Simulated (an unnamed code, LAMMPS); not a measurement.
# Amorphous 32Ga2O3-68GeO2 (mol %) (69 atoms) in motion, part 2 of 3

Aim: follow amorphous 32Ga2O3-68GeO2 (mol %) (69 atoms) for a short time with forces from DFT, then look at structure and electrons in the last frame.

unnamed code; Kohn-Sham DFT, LDA, PAW (set soft_2), plane waves.

The cell: 12 Ga, 13 Ge and 44 O. The quench rate of 20 K/ps is orders of magnitude faster than experiment. The network of bonds at the start is that of the classical potential that made the cell. The Brillouin zone is sampled at Γ only, in a cell whose shortest periodic width is 10 Å.

So far. Step 3 (Single point at the start): Neighbours are counted within 2.27 Å (O-Ge), 2.48 Å (O-Ga).

### 4. Dynamics at 400 K

A Langevin thermostat couples each atom to a heat bath, at the price of damped dynamics. The time step is 1.0 fs.

File input.yaml:

```yaml
crystal:
  lattice:
    - [10.1438, 0.0, 0.0]
    - [0.0, 10.1438, 0.0]
    - [0.0, 0.0, 10.1438]
  atoms:
    [... the 69 atom lines of step 3 ...]
kpoints:
  mp_grid: { grid: [1, 1, 1] }
hamiltonian:
  xc: lda
scf:
  occupations: { method: fixed }
output:
  forces: true
md:
  timestep: 1.0
  n_steps: 334
  ensemble: nvt_langevin
  temperature: 400
  initial_velocities: maxwell_boltzmann
  seed: 1615
```

The run is started by

```console
> dft run input.yaml --threads 4 --pin off --max-ram 8192MiB --backend cpu --events-out ev --progress --plain --runs-dir out
```

Log:

```text
Warning: md: disabling space-group detection — thermal motion breaks the input geometry's symmetry, so no spatial operation reduces the k-mesh or symmetrises the density; time reversal is kept, so that k and −k are solved as one point where they differ and the mesh holds both, and exact exchange and, on two spinor components, a DFT+U term hold to it where the run has them: [...]
[...]
Crystal: 69 atoms, lattice volume = 1043.763 Å³
Basis set: ecut = 420 eV, 20341 PW (Γ)
Bands: 370, of which v1, the nominal top of the filled ones, is band 301 counted from 1 (300 counted from 0)
Symmetry: 1 space group operations
k-points: 1
[...]
SCF iter   1: F=—  HF=-123712.687857 eV  |F-HF|=—  |Δ(HF+E_count)|=         —  Δρ=1.54e-2  dr2=2.20e0  ethr=1.77e-3  ⟨swp⟩=5.0  Hψ=1179  notcnv=0  defer=67
[...]
SCF iter  10: F=-123712.055823 eV  HF=-123712.055823 eV  |F-HF|=2.41e-8  |Δ(HF+E_count)|=   2.05e-8  Δρ=2.06e-6  dr2=3.65e-8  ethr=1.15e-11  ⟨swp⟩=4.0  Hψ=1108  notcnv=0
SCF 1 converged in 10 iterations: F = -123712.055823 eV  dr2 = 3.65e-8
[...]
md step     0: t =     0.00 fs  T =   394.2 K  F+E_penalty+E_count = -123712.05582272 eV  E_kin = 3.515872 eV  (10 SCF iters)
[...]
md step     1: t =     1.00 fs  T =   412.5 K  F+E_penalty+E_count = -123712.09293478 eV  E_kin = 3.679101 eV  (8 SCF iters)
[...]
md step     2: t =     2.00 fs  T =   423.2 K  F+E_penalty+E_count = -123712.13954857 eV  E_kin = 3.774243 eV  (8 SCF iters)
md step     3: t =     3.00 fs  T =   429.3 K  F+E_penalty+E_count = -123712.19379414 eV  E_kin = 3.828995 eV  (8 SCF iters)
md step     4: t =     4.00 fs  T =   434.9 K  F+E_penalty+E_count = -123712.24691941 eV  E_kin = 3.878684 eV  (8 SCF iters)
md step     5: t =     5.00 fs  T =   442.2 K  F+E_penalty+E_count = -123712.29401878 eV  E_kin = 3.944285 eV  (6 SCF iters)
md step     6: t =     6.00 fs  T =   443.2 K  F+E_penalty+E_count = -123712.33833996 eV  E_kin = 3.952429 eV  (6 SCF iters)
md step     7: t =     7.00 fs  T =   458.1 K  F+E_penalty+E_count = -123712.38337546 eV  E_kin = 4.086179 eV  (6 SCF iters)
md step     8: t =     8.00 fs  T =   463.7 K  F+E_penalty+E_count = -123712.42210138 eV  E_kin = 4.135375 eV  (6 SCF iters)
md step     9: t =     9.00 fs  T =   471.5 K  F+E_penalty+E_count = -123712.44353925 eV  E_kin = 4.205320 eV  (6 SCF iters)
md step    10: t =    10.00 fs  T =   446.0 K  F+E_penalty+E_count = -123712.44968535 eV  E_kin = 3.977752 eV  (8 SCF iters)
md step    11: t =    11.00 fs  T =   444.4 K  F+E_penalty+E_count = -123712.44666670 eV  E_kin = 3.963208 eV  (6 SCF iters)
md step    12: t =    12.00 fs  T =   443.9 K  F+E_penalty+E_count = -123712.43662920 eV  E_kin = 3.959154 eV  (6 SCF iters)
md step    13: t =    13.00 fs  T =   465.9 K  F+E_penalty+E_count = -123712.42094358 eV  E_kin = 4.155123 eV  (5 SCF iters)
md step    14: t =    14.00 fs  T =   466.0 K  F+E_penalty+E_count = -123712.40235991 eV  E_kin = 4.155863 eV  (6 SCF iters)
md step    15: t =    15.00 fs  T =   458.3 K  F+E_penalty+E_count = -123712.38606824 eV  E_kin = 4.087390 eV  (6 SCF iters)
md step    16: t =    16.00 fs  T =   451.2 K  F+E_penalty+E_count = -123712.36930641 eV  E_kin = 4.024197 eV  (6 SCF iters)
md step    17: t =    17.00 fs  T =   428.2 K  F+E_penalty+E_count = -123712.35693632 eV  E_kin = 3.818887 eV  (5 SCF iters)
md step    18: t =    18.00 fs  T =   428.5 K  F+E_penalty+E_count = -123712.36268425 eV  E_kin = 3.821954 eV  (6 SCF iters)
md step    19: t =    19.00 fs  T =   423.4 K  F+E_penalty+E_count = -123712.37898032 eV  E_kin = 3.776033 eV  (6 SCF iters)
md step    20: t =    20.00 fs  T =   422.3 K  F+E_penalty+E_count = -123712.40883478 eV  E_kin = 3.766505 eV  (8 SCF iters)
md step    21: t =    21.00 fs  T =   420.5 K  F+E_penalty+E_count = -123712.45975725 eV  E_kin = 3.750760 eV  (6 SCF iters)
md step    22: t =    22.00 fs  T =   426.2 K  F+E_penalty+E_count = -123712.52184652 eV  E_kin = 3.801056 eV  (6 SCF iters)
md step    23: t =    23.00 fs  T =   436.2 K  F+E_penalty+E_count = -123712.58819545 eV  E_kin = 3.890690 eV  (5 SCF iters)
[...]
md step   327: t =   327.00 fs  T =   412.2 K  F+E_penalty+E_count = -123713.42425953 eV  E_kin = 3.676421 eV  (6 SCF iters)
md step   328: t =   328.00 fs  T =   404.6 K  F+E_penalty+E_count = -123713.41065469 eV  E_kin = 3.608670 eV  (6 SCF iters)
md step   329: t =   329.00 fs  T =   396.1 K  F+E_penalty+E_count = -123713.39456807 eV  E_kin = 3.533098 eV  (6 SCF iters)
md step   330: t =   330.00 fs  T =   394.7 K  F+E_penalty+E_count = -123713.37385595 eV  E_kin = 3.520216 eV  (9 SCF iters)
md step   331: t =   331.00 fs  T =   391.5 K  F+E_penalty+E_count = -123713.35081088 eV  E_kin = 3.491423 eV  (6 SCF iters)
md step   332: t =   332.00 fs  T =   379.4 K  F+E_penalty+E_count = -123713.32687460 eV  E_kin = 3.383673 eV  (6 SCF iters)
md step   333: t =   333.00 fs  T =   378.2 K  F+E_penalty+E_count = -123713.30356929 eV  E_kin = 3.373118 eV  (6 SCF iters)
[...]
md step   334: t =   334.00 fs  T =   377.1 K  F+E_penalty+E_count = -123713.28219353 eV  E_kin = 3.363517 eV  (9 SCF iters)
SCF converged after 9 iterations
Free energy (F): -123713.282194 eV
[...]
Internal energy: -123713.282194 eV  (E = F + TS)
E sigma→0 (E₀):  -123713.282194 eV
Fermi energy:    3.456324 eV
[...]
--- Forces (eV/Å), atoms counted from 1 ---
  atom   1  Ga    -0.25347445    -0.82845993     0.75608166
  atom   2  Ga    -0.09637033    -0.23778766     1.69109739
  atom   3  Ga    -0.08461974    -1.51874485     0.07711491
  atom   4  Ga    -0.68857767    -0.20261210     0.08161665
  atom   5  Ga     0.64834964     0.52617091     0.68372279
  atom   6  Ga     0.16207130    -0.07313155    -0.66203643
  atom   7  Ga    -0.67712519    -0.17359067     1.31338782
  atom   8  Ga    -0.56213034     0.15767981    -0.44318555
  atom   9  Ga    -1.49632652     1.56417175     0.94420535
  atom  10  Ga     0.34061959     0.26742284     1.41076151
  atom  11  Ga     0.83489087     0.19357965    -0.53561420
  atom  12  Ga    -0.61702106    -1.08050669    -2.14573503
  atom  13  Ge    -2.08063562     0.52702791    -0.51031675
  atom  14  Ge    -0.48974298     0.00040819     1.92953065
[...]
atom  68  O     -1.11139342     0.84485119    -0.60148295
  atom  69  O      1.14300816    -0.69640727     0.41204602
  max |Σ_I F_I| component: 3.61e-5 eV/Å
--- MD trajectory: 334 steps, t = 0.0 → 334.0 fs ---
  final state: T = 377.1 K   F+E_penalty+E_count = -123713.28219353 eV   E_kin = 3.363517 eV
```

Elapsed: 33 min, on 4 threads of Arm Neoverse V2, shared host; peak memory 1.4 GiB.

The program notes that it switched symmetry off.

Rows from the run:

| time (fs) | T (K) | potential (meV/atom) |
| --- | --- | --- |
| 0.0 | 394 | 0.0 |
| 22.0 | 426 | -6.8 |
| 45.0 | 486 | -4.9 |
| 67.0 | 566 | -14.0 |
| 89.0 | 440 | -4.3 |
| 111.0 | 438 | -10.8 |
| 134.0 | 412 | -14.1 |
| 156.0 | 420 | -19.3 |
| 178.0 | 326 | -9.0 |
| 200.0 | 404 | -22.3 |
| 223.0 | 422 | -25.0 |
| 245.0 | 366 | -21.0 |
| 267.0 | 350 | -23.2 |
| 289.0 | 389 | -19.4 |
| 312.0 | 418 | -20.2 |
| 334.0 | 377 | -17.8 |

Mean square displacement from the first frame to the last: Ga 0.19 Å², Ge 0.056 Å², O 0.13 Å².

The mean square displacement by time lag:

| time lag (fs) | Ga (Å²) | Ge (Å²) | O (Å²) |
| --- | --- | --- | --- |
| 1.0 | 1.8e-5 | 1.3e-5 | 6.2e-5 |
| 7.0 | 8.4e-4 | 6.0e-4 | 0.00287 |
| 14.0 | 0.00321 | 0.00221 | 0.0100 |
| 21.0 | 0.00682 | 0.00447 | 0.0187 |
| 28.0 | 0.0113 | 0.00699 | 0.0268 |
| 35.0 | 0.0164 | 0.00949 | 0.0339 |
| 42.0 | 0.0218 | 0.0118 | 0.0406 |
| 49.0 | 0.0273 | 0.0138 | 0.0472 |
| 56.0 | 0.0328 | 0.0155 | 0.0533 |
| 63.0 | 0.0380 | 0.0170 | 0.0585 |
| 70.0 | 0.0430 | 0.0182 | 0.0628 |
| 77.0 | 0.0477 | 0.0195 | 0.0667 |
| 84.0 | 0.0522 | 0.0207 | 0.0708 |
| 90.0 | 0.0558 | 0.0218 | 0.0746 |
| 97.0 | 0.0600 | 0.0230 | 0.0789 |
| 104.0 | 0.0639 | 0.0241 | 0.0830 |
| 111.0 | 0.0677 | 0.0251 | 0.0866 |
| 118.0 | 0.0714 | 0.0260 | 0.0897 |
| 125.0 | 0.0750 | 0.0268 | 0.0924 |
| 132.0 | 0.0786 | 0.0275 | 0.0945 |
| 139.0 | 0.0821 | 0.0283 | 0.0960 |
| 146.0 | 0.0854 | 0.0290 | 0.0971 |
| 153.0 | 0.0888 | 0.0297 | 0.0978 |
| 160.0 | 0.0920 | 0.0304 | 0.0985 |
| 167.0 | 0.0951 | 0.0310 | 0.0990 |

Over the second half of 334 fs the temperature averages 376 K with swings of 36 K r.m.s. From first frame to last Ga has the largest mean square displacement, 0.19 Å² at the end; the farthest move is 0.80 Å. The count of bonds goes from 113 in the first frame to 110 in the last, by one set of cutoffs: 5 pairs passed out of them and 2 came within. The run spans 0.33 ps, too short for its means to be equilibrium values.

### 5. Structure statistics late in the run

The g(r) is a mean over the second half; what follows it is taken at the last frame.

Bonds before and after, by the cutoffs listed below:

| pair | bonds before | bonds after | mean before (Å) | mean after (Å) | spread before (Å) | spread after (Å) |
| --- | --- | --- | --- | --- | --- | --- |
| O-Ge | 54 | 53 | 1.759 | 1.776 | 0.070 | 0.066 |
| O-Ga | 59 | 57 | 2.025 | 1.961 | 0.137 | 0.154 |

Density 3.95 g/cm³, 15.13 Å³ an atom.

Mean of 13 frames. g(r), total and by pair (bins of 0.2 Å):

| r (Å) | total | O-O | O-Ge | O-Ga | Ge-Ge | Ge-Ga | Ga-Ga |
| --- | --- | --- | --- | --- | --- | --- | --- |
| 1.60 | 0.25 | 0.00 | 1.00 | 0.04 | 0.00 | 0.00 | 0.00 |
| 1.80 | 3.82 | 0.00 | 10.83 | 5.50 | 0.00 | 0.00 | 0.00 |
| 2.00 | 1.21 | 0.00 | 0.38 | 5.04 | 0.00 | 0.00 | 0.00 |
| 2.20 | 0.23 | 0.00 | 0.00 | 1.04 | 0.00 | 0.00 | 0.00 |
| 2.40 | 0.15 | 0.21 | 0.00 | 0.28 | 0.00 | 0.00 | 0.00 |
| 2.60 | 0.73 | 1.58 | 0.02 | 0.23 | 0.00 | 0.00 | 1.02 |
| 2.80 | 1.58 | 3.33 | 0.21 | 0.36 | 0.00 | 0.26 | 2.88 |
| 3.00 | 1.35 | 2.46 | 0.30 | 0.25 | 0.86 | 1.41 | 3.46 |
| 3.20 | 0.99 | 1.13 | 0.39 | 0.38 | 3.36 | 2.44 | 2.29 |
| 3.40 | 0.97 | 0.88 | 0.48 | 0.66 | 2.48 | 3.50 | 0.90 |
| 3.60 | 0.80 | 0.61 | 0.76 | 1.09 | 0.21 | 1.27 | 1.39 |
| 3.80 | 0.92 | 0.61 | 1.19 | 1.32 | 0.15 | 0.68 | 1.57 |
| 4.00 | 0.90 | 0.58 | 1.46 | 1.08 | 0.19 | 0.51 | 0.95 |
| 4.20 | 1.10 | 0.63 | 1.75 | 1.48 | 0.83 | 1.06 | 0.05 |
| 4.40 | 1.23 | 0.65 | 1.96 | 1.83 | 1.42 | 0.49 | 0.16 |
| 4.60 | 1.09 | 0.82 | 1.42 | 1.46 | 0.88 | 0.78 | 0.27 |
| 4.80 | 1.04 | 1.09 | 0.84 | 1.29 | 0.75 | 0.89 | 0.50 |
| 5.00 | 0.95 | 1.19 | 0.64 | 0.80 | 0.71 | 1.22 | 0.96 |

Bonds by pair of elements; cutoffs follow the first minimum of g(r), held within bounds set by covalent radii, and pairs that aren't listed don't count as bonded:

| pair A-B | cutoff (Å) | bonds | mean length (Å) | spread (Å) | shortest (Å) | B about A | A about B |
| --- | --- | --- | --- | --- | --- | --- | --- |
| O-Ge | 2.27 | 53 | 1.78 | 0.066 | 1.67 | 1.21 | 4.08 |
| O-Ga | 2.5 | 57 | 1.96 | 0.154 | 1.74 | 1.29 | 4.75 |

How many atoms have how many bonded neighbours:

| element | mean | 2 | 3 | 4 | 5 | 6 |
| --- | --- | --- | --- | --- | --- | --- |
| Ga | 4.75 | 0 | 0 | 6 | 3 | 3 |
| Ge | 4.08 | 0 | 0 | 12 | 1 | 0 |
| O | 2.5 | 26 | 14 | 4 | 0 | 0 |

Bond angles, per cent of each kind in bins of 5°:

| angle (°) | O-Ga-O | O-Ge-O | Ga-O-Ge | Ga-O-Ga | Ge-O-Ge |
| --- | --- | --- | --- | --- | --- |
| 65–70 | 1.8 | 0.0 | 0.0 | 0.0 | 0.0 |
| 70–75 | 4.5 | 0.0 | 0.0 | 2.6 | 0.0 |
| 75–80 | 11.7 | 1.2 | 0.0 | 2.6 | 0.0 |
| 80–85 | 9.9 | 0.0 | 0.0 | 7.9 | 0.0 |
| 85–90 | 7.2 | 2.4 | 5.1 | 7.9 | 0.0 |
| 90–95 | 9.0 | 4.9 | 2.6 | 18.4 | 0.0 |
| 95–100 | 5.4 | 12.2 | 7.7 | 15.8 | 0.0 |
| 100–105 | 6.3 | 14.6 | 2.6 | 13.2 | 0.0 |
| 105–110 | 9.0 | 19.5 | 5.1 | 2.6 | 0.0 |
| 110–115 | 7.2 | 23.2 | 2.6 | 2.6 | 6.7 |
| 115–120 | 3.6 | 9.8 | 10.3 | 2.6 | 0.0 |
| 120–125 | 1.8 | 3.7 | 7.7 | 2.6 | 13.3 |
| 125–130 | 3.6 | 3.7 | 10.3 | 2.6 | 26.7 |
| 130–135 | 2.7 | 1.2 | 10.3 | 2.6 | 6.7 |
| 135–140 | 2.7 | 1.2 | 7.7 | 7.9 | 13.3 |
| 140–145 | 0.9 | 0.0 | 10.3 | 5.3 | 20.0 |
| 145–150 | 2.7 | 1.2 | 2.6 | 0.0 | 6.7 |
| 150–155 | 5.4 | 0.0 | 5.1 | 0.0 | 0.0 |
| 155–160 | 2.7 | 1.2 | 5.1 | 0.0 | 0.0 |
| 160–165 | 0.0 | 0.0 | 2.6 | 0.0 | 6.7 |
| 165–170 | 0.9 | 0.0 | 2.6 | 2.6 | 0.0 |
| 170–175 | 0.9 | 0.0 | 0.0 | 0.0 | 0.0 |

Bond angles (no mean is given where the spread exceeds 20°):

| angle | count | mean (°) | spread (°) |
| --- | --- | --- | --- |
| O-Ga-O | 111 | - | - |
| O-Ge-O | 82 | 109 | 12.3 |
| Ga-O-Ge | 39 | - | - |
| Ga-O-Ga | 38 | - | - |
| Ge-O-Ge | 15 | 134 | 11.8 |

Oxygen atoms by the number of network formers (Si, P, Ge, B, Al, As, Ga) bound to them:

| network formers bound to O | O atoms | per cent |
| --- | --- | --- |
| 0 | 0 | 0 |
| 1 | 0 | 0 |
| 2 | 26 | 59.1 |
| 3 | 14 | 31.8 |
| 4 | 4 | 9.1 |

Network units: each former by its oxygen neighbours and how many of them bridge to another former:

| former | O neighbours | bridging O | atoms |
| --- | --- | --- | --- |
| Ge | 4 | 4 | 12 |
| Ge | 5 | 5 | 1 |
| Ga | 4 | 4 | 6 |
| Ga | 5 | 5 | 3 |
| Ga | 6 | 6 | 3 |

Bond length by coordination (bonds to H left out):

| element | coordination | atoms | mean bond length (Å) |
| --- | --- | --- | --- |
| Ga | 4 | 6 | 1.89 |
| Ga | 5 | 3 | 1.98 |
| Ga | 6 | 3 | 2.04 |
| Ge | 4 | 12 | 1.77 |
| Ge | 5 | 1 | 1.86 |
| O | 2 | 26 | 1.77 |
| O | 3 | 14 | 1.93 |
| O | 4 | 4 | 2.05 |

Rings of the network by King's shortest-path rule, up to 12 atoms, one path for each pair of neighbours; H, halogens, alkali and alkaline-earth atoms are left out, and the last column divides by all other atoms, bonded or not:

| ring size (atoms) | rings | per network atom |
| --- | --- | --- |
| 4 | 20 | 0.29 |
| 6 | 26 | 0.377 |
| 8 | 30 | 0.435 |
| 10 | 27 | 0.391 |
| 12 | 12 | 0.174 |

For some of the pairs, g(r) has its first main peak near 2.9 Å (O-O), 1.8 Å (O-Ge), 1.9 Å (O-Ga), 3.3 Å (Ge-Ge), 3.4 Å (Ge-Ga) and 3.0 Å (Ga-Ga). Counting bonds as in the table, 50 % of Ga atoms have 4, 92 % of Ge atoms have 4 and 59 % of O atoms have 2 bonded neighbours. 59 % of the oxygens bridge two formers (Ge and Ga) and 0 % are non-bridging; 32 % join three; 9 % join four. The commonest Ge unit has 4 oxygens, 4 of them shared with other formers (12 of 13 atoms). Rings of 8 atoms are the most common (26 % of those counted); sizes run from 4 to 12, where the search stops.

[end of part 2 of 3]

[Logs are printed without paths, hosts, clocks, repeated set-up lines and the standing remarks that a program may print on its own settings, such as how far it seeks lower states.]

[Hosts, paths, dates, database ids (printed as entryN), source tags and the programs' standing remarks are cut or masked in the printed files.]
